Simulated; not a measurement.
Entries from a set of simulations; values are calculated unless marked as measured.

```json
{"subject": "GaSb (model cell, started as rocksalt type): relaxing the cell for a phonon run", "lattice_ang": [[0.0, 2.8229, 2.8229], [2.8229, 0.0, 2.8229], [2.8229, 2.8229, 0.0]], "atoms": [["Ga", 0.0, 1.0, 1.0], ["Sb", 0.5, 0.5, 0.5]], "method": "DFT LDA, scalar-relativistic, plane waves, PAW; PAW set soft_1", "program": "unnamed code", "settings_of_one_run": "cutoff 420 eV, 12×12×12 k-mesh, Methfessel-Paxton occupations, smearing width 0.2 eV, PAW set soft 1", "cost": "3 runs, 8.6 s in all on 4 threads of Intel Xeon Platinum 8375C at 2.90GHz (Ice Lake), shared host (the runs of this entry)", "notes": "The structure was built from a prototype and need not be the compound’s stable phase. Spin-orbit coupling is left out, which can matter for the heavy elements here. The PAW files were made for PBE and serve the other functionals too. The starting cell was built on a prototype and not taken from a measurement, so the phase need not exist.", "results": {"space_group_after_relaxation_within_0p01_a": "Fm-3m", "lattice_constant_a": "5.646 Å", "lattice_constant_b": "5.646 Å", "lattice_constant_c": "5.646 Å", "volume_per_atom": "22.5 Å³"}}
```

[Logs are printed without paths, hosts, clocks, repeated set-up lines and the standing remarks that a program may print on its own settings, such as how far it seeks lower states.]

[Hosts, paths, dates, database ids (printed as entryN), source tags and the programs' standing remarks are cut or masked in the printed files.]
